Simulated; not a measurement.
# ZrC/YN/ZrC: conductance against the thickness of the layer, part 4 of 6

Wanted: T(E), the conductance and its decay constant for ZrC/YN/ZrC. Both electrodes are ZrC rock salt(111); the barrier is YN rock salt(111) (Y and Y faces). In the first transport cell, after relaxation, the nearest pair of electrode and barrier is C–Y at 2.27 Å, along the normal, at the lower face and C–Y at 2.27 Å, along the normal, at the upper one. All share a net of side 3.33 Å, which strains the lower electrode by +0.0 % and the barrier by -4.1 %, against typed lattice constants near PBE's. The first steps treat the bulk electrodes alone.

PBE DFT, plane waves, PAW files (the session's first sound run).

So far, transmission at the Fermi level (a spin, zone mean): step 4 (transmission over a wide range of energy) 0.0396.

### Step 5. Conductance on a fine mesh, atomic planes in the barrier 5, gap between the electrodes 10.19 Å

Level of this step: PBE DFT, plane waves, PAW files; ballistic transmission by layer matching between semi-infinite leads.

System of this step: ZrC/YN/ZrC. The cell holds 35 atoms: 16 C, 14 Zr, 3 Y and 2 N. Cell: a = 3.330 Å, b = 3.330 Å, c = 61.480 Å, α = 90.0°, β = 90.0°, γ = 120.0°. Regions: left electrode, 15 atoms (8 C and 7 Zr); barrier, 5 atoms (3 Y and 2 N); right electrode, 15 atoms (8 C and 7 Zr). Vacuum lies along c.

The conductance needs T(E) within ten thermal energies of the Fermi level, on steps under 1.5 kT, and a finer mesh (30×30), since the current can rest on few wavevectors.

Input file input.yaml:

```yaml
crystal:
  lattice:
    - [3.33, 0.0, 0.0]
    - [-1.665, 2.8838645946, 0.0]
    - [0.0, 0.0, 61.4799371893]
  atoms:
    - { symbol: C, position: [0.66666667, 0.33333333, 0.1138582816] }
    - { symbol: Zr, position: [0.0, 0.0, 0.1359682218] }
    - { symbol: C, position: [0.33333333, 0.66666667, 0.158078162] }
    - { symbol: Zr, position: [0.66666667, 0.33333333, 0.1801881022] }
    - { symbol: C, position: [0.0, 0.0, 0.2022980424] }
    - { symbol: Zr, position: [0.33333333, 0.66666667, 0.2244079826] }
    - { symbol: C, position: [0.66666667, 0.33333333, 0.2465179228] }
    - { symbol: Zr, position: [0.0, 0.0, 0.268627863] }
    - { symbol: C, position: [0.33333333, 0.66666667, 0.2907378032] }
    - { symbol: Zr, position: [0.66666667, 0.33333333, 0.3128477434] }
    - { symbol: C, position: [0.0, 0.0, 0.3349576836] }
    - { symbol: Zr, position: [0.33333333, 0.66666667, 0.3570676238] }
    - { symbol: C, position: [0.66666667, 0.33333333, 0.379177564] }
    - { symbol: Zr, position: [0.0, 0.0, 0.4012875042] }
    - { symbol: C, position: [0.33333333, 0.66666667, 0.417167242] }
    - { symbol: "Y", position: [0.33333333, 0.66666667, 0.4541563402] }
    - { symbol: "N", position: [0.66666667, 0.33333333, 0.4744759211] }
    - { symbol: "Y", position: [0.0, 0.0, 0.4999999554] }
    - { symbol: "N", position: [0.33333333, 0.66666667, 0.5255240022] }
    - { symbol: "Y", position: [0.66666667, 0.33333333, 0.5458435455] }
    - { symbol: C, position: [0.66666667, 0.33333333, 0.5828326011] }
    - { symbol: Zr, position: [0.0, 0.0, 0.5987124958] }
    - { symbol: C, position: [0.33333333, 0.66666667, 0.620822436] }
    - { symbol: Zr, position: [0.66666667, 0.33333333, 0.6429323762] }
    - { symbol: C, position: [0.0, 0.0, 0.6650423164] }
    - { symbol: Zr, position: [0.33333333, 0.66666667, 0.6871522566] }
    - { symbol: C, position: [0.66666667, 0.33333333, 0.7092621968] }
    - { symbol: Zr, position: [0.0, 0.0, 0.731372137] }
    - { symbol: C, position: [0.33333333, 0.66666667, 0.7534820772] }
    - { symbol: Zr, position: [0.66666667, 0.33333333, 0.7755920174] }
    - { symbol: C, position: [0.0, 0.0, 0.7977019576] }
    - { symbol: Zr, position: [0.33333333, 0.66666667, 0.8198118978] }
    - { symbol: C, position: [0.66666667, 0.33333333, 0.841921838] }
    - { symbol: Zr, position: [0.0, 0.0, 0.8640317782] }
    - { symbol: C, position: [0.33333333, 0.66666667, 0.8861417184] }
kpoints:
  mp_grid: { grid: [12, 12, 1] }
scf:
  occupations: { method: fermi_dirac, width: 0.1 }
  max_iter: 150
hamiltonian:
  xc: pbe
output:
  transmission:
    kmesh: [30, 30]
    e_range: [-0.26, 0.27]
    de: 0.0375
    leads: [[6, 8], [27, 29]]
```

Started as:

```
$ dft run input.yaml --threads 4 --pin off --max-ram 10240MiB --backend cpu --events-out ev --progress --plain --runs-dir out
```

Numbers of over 12 decimals in the logs are rounded to 6 here.

Log:

```text
[...]
Crystal: 35 atoms, lattice volume = 590.408 Å³
Basis set: ecut = 420 eV, 11689 PW (Γ)
Bands: 173, of which v1, the nominal top of the filled ones, is band 138 counted from 1 (137 counted from 0)
Symmetry: 12 space group operations
[...]
k-points: 19 of 144
[...]
SCF iter   1: F=—  HF=-74920.534026 eV  |F-HF|=—  |Δ(HF+E_count)|=         —  Δρ=6.34e-3  dr2=1.20e1  ethr=1.77e-3  ⟨swp⟩=5.9  Hψ=13103  notcnv=0  defer=104
[...]
SCF iter   9: F=-74920.432008 eV  HF=-74920.432008 eV  |F-HF|=4.00e-8  |Δ(HF+E_count)|=   2.71e-8  Δρ=2.09e-6  dr2=5.67e-8  ethr=3.64e-11  ⟨swp⟩=14.7  Hψ=11657  notcnv=0
SCF 1 converged in 9 iterations: F = -74920.432008 eV  dr2 = 5.67e-8
[...]
transmission: 485 of 4823 steps passed
transmission: 970 of 4823 steps passed
[...]
transmission: 4823 of 4823 steps passed
SCF converged after 9 iterations
Free energy (F): -74920.432008 eV
[...]
Internal energy: -74920.000075 eV  (E = F + TS)
E sigma→0 (E₀):  -74920.216042 eV
Entropy (-TS):   -0.431933 eV (-12.341 meV/atom)
Fermi energy:    9.698096 eV
[...]
--- Band table (eV; the first three rows and the last of 19) ---
  k-point 0: bands = [... 134 lower, 10.2072, 10.4912, 10.5157, 10.7601, 10.7601, 10.7612, 10.7612, 11.0486, ... 31 higher]
  k-point 1: bands = [... 134 lower, 10.1241, 10.1337, 10.2162, 10.2164, 10.2248, 10.4790, 10.4831, 10.9020, ... 31 higher]
  k-point 2: bands = [... 134 lower, 9.6899, 9.6945, 9.9078, 9.9078, 9.9844, 9.9932, 10.2308, 10.4143, ... 31 higher]
  k-point 18: bands = [... 134 lower, 9.0886, 9.0886, 9.3169, 9.3169, 9.4548, 9.4548, 11.2364, 11.3389, ... 31 higher]
--- Transmission ---
  basis      : 85 plane waves across, 53 finite elements along
  points     : 91, standing for a mesh of 30 x 30
  filling    : by the input's occupations and mesh, since the crystals that have channels conduct as metals do. If one of these is a semiconductor, that mesh has misplaced its level
[...]
filled         : 6.7 meV over the level at which it is neutral
    channels       : 3.000000e-1 a spin
    conductance    : 2.4951e14 S/m² at 300 K; may be off by some 0.0 % by where its bands' edges are placed, 8.4 % from the k-mesh, 1.1 % from the distance to neutral
    slowest decay  : 0.0217 /Å at (0.4333, 0.0333)
[...]
filled         : 4.0 meV over the level at which it is neutral
    channels       : 3.000000e-1 a spin
[...]
slowest decay  : 0.0214 /Å at (0.4667, 0.0333)
  junction   : crystal 0 to crystal 1, 16.37 to 44.82 Å
    transmission   : 3.486839e-2 a spin
    conductance    : 2.6203e13 S/m² at 300 K (1.5085e13 on every other point, 2.6566e13 on every other energy)
    error estimate : 1.4 % from the energy spacing and 0.2 % from band edges of the leads and from resonances (wavevectors taken as independent; lower de), 45.6 % from the k-mesh, 259.4 % from the steps of its leads' Hamiltonians or their offsets (lay more layers), 3.6 % from the distance to neutral
    resistance     : 3.4139e-2 Ω µm² beyond half of each lead's own
```

Elapsed: 2.6 min, on 4 threads of Arm Neoverse V2, shared host; peak memory 3.3 GiB.

This step gave:

```
free energy                                         : -74920.4320 eV
Fermi energy                                        : 9.698 eV
transmission at the Fermi level (a spin, zone mean) : 0.03487
channels of the lower lead                          : 0.3
channels of the upper lead                          : 0.3
potential step in the lower lead                    : 56 meV
ballistic conductance of the lower lead             : 2.50e14 S/m²
potential step in the upper lead                    : 50.1 meV
ballistic conductance of the upper lead             : 2.48e14 S/m²
junction conductance                                : 2.62e13 S/m²
error estimates by source, in the log's order       : 1.4, 0.2, 45.6, 259.4, 3.6 %
resistance-area product beyond the leads            : 0.03414 Ω um²
```

One spin. Table of transmission, zone mean by energy, zero at the Fermi level:

```
energy (eV)  transmission, zone mean
     -0.260                  0.00219
     -0.223                  0.00374
     -0.185                   0.0269
     -0.147                   0.0285
     -0.110                   0.0317
     -0.072                   0.0240
     -0.035                   0.0215
      0.003                   0.0349
      0.040                   0.0528
      0.077                   0.0412
      0.115                   0.0313
      0.152                   0.0458
      0.190                   0.0243
      0.228                   0.0312
      0.265                   0.0220
```

One spin. Table of open channels, zone mean by energy, zero at the Fermi level:

| energy (eV) | lower lead | upper lead |
| --- | --- | --- |
| -0.260 | 0.347 | 0.347 |
| -0.223 | 0.32 | 0.32 |
| -0.185 | 0.327 | 0.327 |
| -0.147 | 0.32 | 0.32 |
| -0.110 | 0.307 | 0.307 |
| -0.072 | 0.273 | 0.273 |
| -0.035 | 0.307 | 0.293 |
| 0.003 | 0.3 | 0.3 |
| 0.040 | 0.34 | 0.34 |
| 0.077 | 0.353 | 0.353 |
| 0.115 | 0.38 | 0.38 |
| 0.152 | 0.393 | 0.393 |
| 0.190 | 0.4 | 0.387 |
| 0.228 | 0.427 | 0.427 |
| 0.265 | 0.467 | 0.467 |

Transmission over k1 and k2. At 0.0025 eV from the Fermi level; zeros and values more than six decades under the largest are shown at that floor.

log10 of the mean of each cell; the least values stand at a floor. Values, 12 rows by 16 columns:
```
-4.6 -2.5 -1.0 -1.8 -6.1 -6.1 -2.3 -1.0 -2.5 -4.9 -6.1 -6.1 -6.1 -6.1 -6.1 -6.1
-6.1 -0.8 -0.7 -1.2 -1.9 -6.1 -2.0 -0.7 -0.8 -1.0 -6.1 -6.1 -6.1 -6.1 -6.1 -6.1
-6.1 -6.1 -1.3 -1.0 -0.6 -2.7 -6.1 -0.7 -0.8 -1.2 -6.1 -6.1 -6.1 -6.1 -6.1 -6.1
-6.1 -6.1 -6.1 -1.4 -1.1 -2.5 -6.1 -2.5 -1.0 -1.9 -6.1 -6.1 -6.1 -6.1 -6.1 -6.1
-6.1 -1.5 -1.5 -2.3 -6.1 -6.1 -3.7 -2.6 -2.9 -5.5 -6.1 -6.1 -1.7 -1.3 -6.1 -6.1
-4.2 -0.8 -1.0 -0.9 -0.8 -2.9 -3.1 -1.9 -1.9 -2.5 -5.6 -0.9 -0.7 -1.0 -0.9 -2.7
-6.1 -3.8 -0.7 -1.0 -0.7 -2.4 -5.2 -2.6 -2.0 -2.2 -4.6 -2.5 -0.7 -1.2 -0.6 -3.7
-6.1 -6.1 -6.1 -6.1 -6.1 -6.1 -6.1 -6.1 -4.6 -4.5 -5.9 -6.1 -6.1 -6.1 -6.1 -6.1
-6.1 -6.1 -6.1 -6.1 -6.1 -6.1 -2.8 -0.7 -0.8 -1.9 -6.1 -1.1 -0.6 -1.7 -6.1 -6.1
-6.1 -6.1 -6.1 -6.1 -6.1 -6.1 -1.9 -0.9 -0.9 -1.4 -6.1 -1.4 -0.9 -1.3 -1.0 -6.1
-6.1 -6.1 -6.1 -6.1 -6.1 -6.1 -6.1 -0.8 -0.8 -0.9 -6.1 -6.1 -2.1 -0.8 -0.6 -2.9
-4.3 -6.1 -6.1 -6.1 -6.1 -6.1 -6.1 -6.1 -2.9 -4.9 -6.1 -6.1 -6.1 -6.1 -3.6 -3.0
```
Columns: k1 (b1) from -0.5 to 0.467; rows upwards: k2 (b2) from -0.5 to 0.467.

G = 2.6e13 S/m² (1/G = 0.0382 Ω µm²). The largest error estimate is 259 %, from the leads' potential steps. In the worse lead the potential repeats within 56 meV, which the program flags as too much for a lead, so G carries that doubt. By hand, Landauer's formula with T at one energy: G = (e²/h) ΣT / A = 3.874e-5 S × 0.0697 / 9.603 Å² = 2.8e13 S/m², with T summed over both spins. The printed value averages T over the Fermi window and is 0.93 times this.

### Step 6. Conductance, 37 atoms

System of this step: ZrC/YN/ZrC. The cell holds 37 atoms: 16 C, 14 Zr, 4 Y and 3 N. Cell: a = 3.330 Å, b = 3.330 Å, c = 64.281 Å, α = 90.0°, β = 90.0°, γ = 120.0°. Regions: left electrode, 15 atoms (8 C and 7 Zr); barrier, 7 atoms (4 Y and 3 N); right electrode, 15 atoms (8 C and 7 Zr). Vacuum lies along c.

Barrier layers are added or taken out in the middle, and the relaxed faces stay.

Input file input.yaml:

```yaml
crystal:
  lattice:
    - [3.33, 0.0, 0.0]
    - [-1.665, 2.8838645946, 0.0]
    - [0.0, 0.0, 64.2807775191]
  atoms:
    - { symbol: C, position: [0.66666667, 0.33333333, 0.1088972516] }
    - { symbol: Zr, position: [0.0, 0.0, 0.130043818] }
    - { symbol: C, position: [0.33333333, 0.66666667, 0.1511903845] }
    - { symbol: Zr, position: [0.66666667, 0.33333333, 0.172336951] }
    - { symbol: C, position: [0.0, 0.0, 0.1934835175] }
    - { symbol: Zr, position: [0.33333333, 0.66666667, 0.2146300839] }
    - { symbol: C, position: [0.66666667, 0.33333333, 0.2357766504] }
    - { symbol: Zr, position: [0.0, 0.0, 0.2569232169] }
    - { symbol: C, position: [0.33333333, 0.66666667, 0.2780697834] }
    - { symbol: Zr, position: [0.66666667, 0.33333333, 0.2992163498] }
    - { symbol: C, position: [0.0, 0.0, 0.3203629163] }
    - { symbol: Zr, position: [0.33333333, 0.66666667, 0.3415094828] }
    - { symbol: C, position: [0.66666667, 0.33333333, 0.3626560492] }
    - { symbol: Zr, position: [0.0, 0.0, 0.3838026157] }
    - { symbol: C, position: [0.33333333, 0.66666667, 0.3989904421] }
    - { symbol: "Y", position: [0.33333333, 0.66666667, 0.4343678522] }
    - { symbol: "N", position: [0.66666667, 0.33333333, 0.4538020689] }
    - { symbol: "Y", position: [0.0, 0.0, 0.4782139706] }
    - { symbol: "N", position: [0.33333333, 0.66666667, 0.4999999688] }
    - { symbol: "Y", position: [0.66666667, 0.33333333, 0.521785944] }
    - { symbol: "N", position: [0.0, 0.0, 0.5461978577] }
    - { symbol: "Y", position: [0.33333333, 0.66666667, 0.5656320385] }
    - { symbol: C, position: [0.33333333, 0.66666667, 0.601009408] }
    - { symbol: Zr, position: [0.66666667, 0.33333333, 0.6161973843] }
    - { symbol: C, position: [0.0, 0.0, 0.6373439508] }
    - { symbol: Zr, position: [0.33333333, 0.66666667, 0.6584905172] }
    - { symbol: C, position: [0.66666667, 0.33333333, 0.6796370837] }
    - { symbol: Zr, position: [0.0, 0.0, 0.7007836502] }
    - { symbol: C, position: [0.33333333, 0.66666667, 0.7219302166] }
    - { symbol: Zr, position: [0.66666667, 0.33333333, 0.7430767831] }
    - { symbol: C, position: [0.0, 0.0, 0.7642233496] }
    - { symbol: Zr, position: [0.33333333, 0.66666667, 0.7853699161] }
    - { symbol: C, position: [0.66666667, 0.33333333, 0.8065164825] }
    - { symbol: Zr, position: [0.0, 0.0, 0.827663049] }
    - { symbol: C, position: [0.33333333, 0.66666667, 0.8488096155] }
    - { symbol: Zr, position: [0.66666667, 0.33333333, 0.869956182] }
    - { symbol: C, position: [0.0, 0.0, 0.8911027484] }
kpoints:
  mp_grid: { grid: [12, 12, 1] }
scf:
  occupations: { method: fermi_dirac, width: 0.1 }
  max_iter: 150
hamiltonian:
  xc: pbe
output:
  transmission:
    kmesh: [30, 30]
    e_range: [-0.26, 0.27]
    de: 0.0375
    leads: [[6, 8], [29, 31]]
```

Log:

```text
[...]
Crystal: 37 atoms, lattice volume = 617.306 Å³
Basis set: ecut = 420 eV, 12239 PW (Γ)
Bands: 183, of which v1, the nominal top of the filled ones, is band 146 counted from 1 (145 counted from 0)
Symmetry: 12 space group operations
[...]
k-points: 19 of 144
[...]
SCF iter   1: F=—  HF=-79156.618054 eV  |F-HF|=—  |Δ(HF+E_count)|=         —  Δρ=6.30e-3  dr2=9.55e0  ethr=1.77e-3  ⟨swp⟩=5.9  Hψ=14229  notcnv=0  defer=101
[...]
SCF iter  10: F=-79156.509587 eV  HF=-79156.509587 eV  |F-HF|=2.10e-8  |Δ(HF+E_count)|=   2.72e-8  Δρ=1.64e-6  dr2=3.45e-8  ethr=3.44e-11  ⟨swp⟩=14.5  Hψ=11989  notcnv=0
SCF 1 converged in 10 iterations: F = -79156.509587 eV  dr2 = 3.45e-8
[...]
transmission: 530 of 5278 steps passed
transmission: 1056 of 5278 steps passed
[...]
transmission: 5278 of 5278 steps passed
SCF converged after 10 iterations
Free energy (F): -79156.509587 eV
[...]
Internal energy: -79156.076518 eV  (E = F + TS)
E sigma→0 (E₀):  -79156.293052 eV
Entropy (-TS):   -0.433069 eV (-11.705 meV/atom)
Fermi energy:    9.902465 eV
[...]
--- Band table (eV; the first three rows and the last of 19) ---
  k-point 0: bands = [... 142 lower, 10.6010, 10.6923, 10.7824, 10.9665, 10.9665, 10.9668, 10.9668, 11.2543, ... 33 higher]
  k-point 1: bands = [... 142 lower, 10.3388, 10.3392, 10.4213, 10.4214, 10.6802, 10.6839, 10.8114, 11.0462, ... 33 higher]
  k-point 2: bands = [... 142 lower, 9.8981, 9.9020, 10.1123, 10.1123, 10.1944, 10.2021, 10.5084, 10.6342, ... 33 higher]
  k-point 18: bands = [... 142 lower, 9.2918, 9.2966, 9.5213, 9.5213, 9.6592, 9.6592, 11.4621, 11.4621, ... 33 higher]
--- Transmission ---
  basis      : 85 plane waves across, 58 finite elements along
  points     : 91, standing for a mesh of 30 x 30
[...]
filled         : 6.1 meV over the level at which it is neutral
    channels       : 3.000000e-1 a spin
[...]
slowest decay  : 0.0216 /Å at (0.4667, 0.0333)
[...]
filled         : 3.3 meV over the level at which it is neutral
    channels       : 3.000000e-1 a spin
[...]
slowest decay  : 0.0212 /Å at (0.4667, 0.0333)
  junction   : crystal 0 to crystal 1, 16.37 to 47.62 Å
    transmission   : 2.035654e-2 a spin
[...]
resistance     : 5.8320e-2 Ω µm² beyond half of each lead's own
```

The job ended after 2.9 min (4 threads; peak memory 3.6 GiB).

This step gave:

```yaml
free_energy: -79156.5096 eV
fermi_energy: 9.902 eV
transmission_at_the_fermi_level_a_spin_zone_mean: 0.02036
potential_step_in_the_lower_lead: 56.2 meV
ballistic_conductance_of_the_lower_lead: 2.49e14 S/m²
potential_step_in_the_upper_lead: 50.4 meV
junction_conductance: 1.60e13 S/m²
error_estimates_by_source_in_the_log_s_order: 3.8, 0.2, 46.3, 273, 4.1 %
resistance_area_product_beyond_the_leads: 0.05832 Ω um²
```

One spin. Transmission, zone mean against energy, zero at the Fermi level:

| energy (eV) | transmission, zone mean |
| --- | --- |
| -0.260 | 9.6e-4 |
| -0.223 | 0.00168 |
| -0.185 | 0.0202 |
| -0.147 | 0.0217 |
| -0.110 | 0.0264 |
| -0.072 | 0.0162 |
| -0.035 | 0.0110 |
| 0.003 | 0.0204 |
| 0.040 | 0.0252 |
| 0.077 | 0.0412 |
| 0.115 | 0.0277 |
| 0.152 | 0.0439 |
| 0.190 | 0.0129 |
| 0.228 | 0.00933 |
| 0.265 | 0.0203 |

One spin. Open channels, zone mean against energy, zero at the Fermi level:

```
energy (eV)  lower lead  upper lead
     -0.260       0.347       0.347
     -0.223        0.32        0.32
     -0.185       0.327       0.327
     -0.147        0.32        0.32
     -0.110       0.307       0.293
     -0.072       0.273       0.273
     -0.035       0.307       0.293
      0.003         0.3         0.3
      0.040        0.34        0.34
      0.077       0.353       0.353
      0.115        0.38        0.38
      0.152       0.393       0.393
      0.190         0.4       0.387
      0.228       0.427       0.427
      0.265       0.467       0.467
```

Transmission over k1 and k2. At 0.0025 eV from the Fermi level; zeros and values more than six decades under the largest are shown at that floor.

log10 of the mean of each cell; the least values stand at a floor. Values, 12 rows by 16 columns:
```
-5.8 -2.8 -1.1 -2.3 -6.1 -6.1 -2.8 -1.0 -2.8 -5.4 -6.1 -6.1 -6.1 -6.1 -6.1 -6.1
-6.1 -0.9 -0.8 -1.5 -2.1 -6.1 -2.3 -0.9 -0.8 -1.3 -6.1 -6.1 -6.1 -6.1 -6.1 -6.1
-6.1 -6.1 -1.6 -1.3 -1.0 -3.1 -6.1 -1.1 -1.2 -1.5 -6.1 -6.1 -6.1 -6.1 -6.1 -6.1
-6.1 -6.1 -6.1 -1.8 -1.6 -2.8 -6.1 -2.9 -1.5 -2.4 -6.1 -6.1 -6.1 -6.1 -6.1 -6.1
-6.1 -2.0 -1.9 -2.5 -6.1 -6.1 -4.9 -3.8 -4.1 -6.1 -6.1 -6.1 -2.0 -1.8 -6.1 -6.1
-5.3 -0.9 -1.1 -1.2 -1.3 -3.1 -4.3 -3.1 -3.1 -3.7 -6.1 -1.4 -1.1 -1.1 -0.9 -3.0
-6.1 -4.3 -0.7 -1.3 -1.1 -2.8 -6.1 -3.8 -3.2 -3.5 -5.7 -2.9 -1.2 -1.4 -0.7 -4.2
-6.1 -6.1 -6.1 -6.1 -6.1 -6.1 -6.1 -6.1 -5.7 -5.6 -6.1 -6.1 -6.1 -6.1 -6.1 -6.1
-6.1 -6.1 -6.1 -6.1 -6.1 -6.1 -3.0 -1.1 -1.3 -2.4 -6.1 -1.6 -1.0 -1.9 -6.1 -6.1
-6.1 -6.1 -6.1 -6.1 -6.1 -6.1 -2.2 -1.2 -1.3 -1.7 -6.1 -1.8 -1.2 -1.5 -1.4 -6.1
-6.1 -6.1 -6.1 -6.1 -6.1 -6.1 -6.1 -0.8 -0.8 -1.2 -6.1 -6.1 -2.4 -1.1 -0.5 -3.2
-5.5 -6.1 -6.1 -6.1 -6.1 -6.1 -6.1 -6.1 -3.2 -5.4 -6.1 -6.1 -6.1 -6.1 -4.0 -3.3
```
Columns: k1 (b1) from -0.5 to 0.467; rows upwards: k2 (b2) from -0.5 to 0.467.

G = 1.6e13 S/m² (1/G = 0.0623 Ω µm²), 0.61 times the step before of this kind, a change inside the error estimates. The largest error estimate is 273 %, from the leads' potential steps. In the worse lead the potential repeats within 56 meV, which the program flags as too much for a lead, so G carries that doubt.

(Continued in part 5 of 6.)

[Logs are printed without paths, hosts, clocks, repeated set-up lines and the standing remarks that a program may print on its own settings, such as how far it seeks lower states.]

[Hosts, paths, dates, database ids (printed as entryN), source tags and the programs' standing remarks are cut or masked in the printed files.]
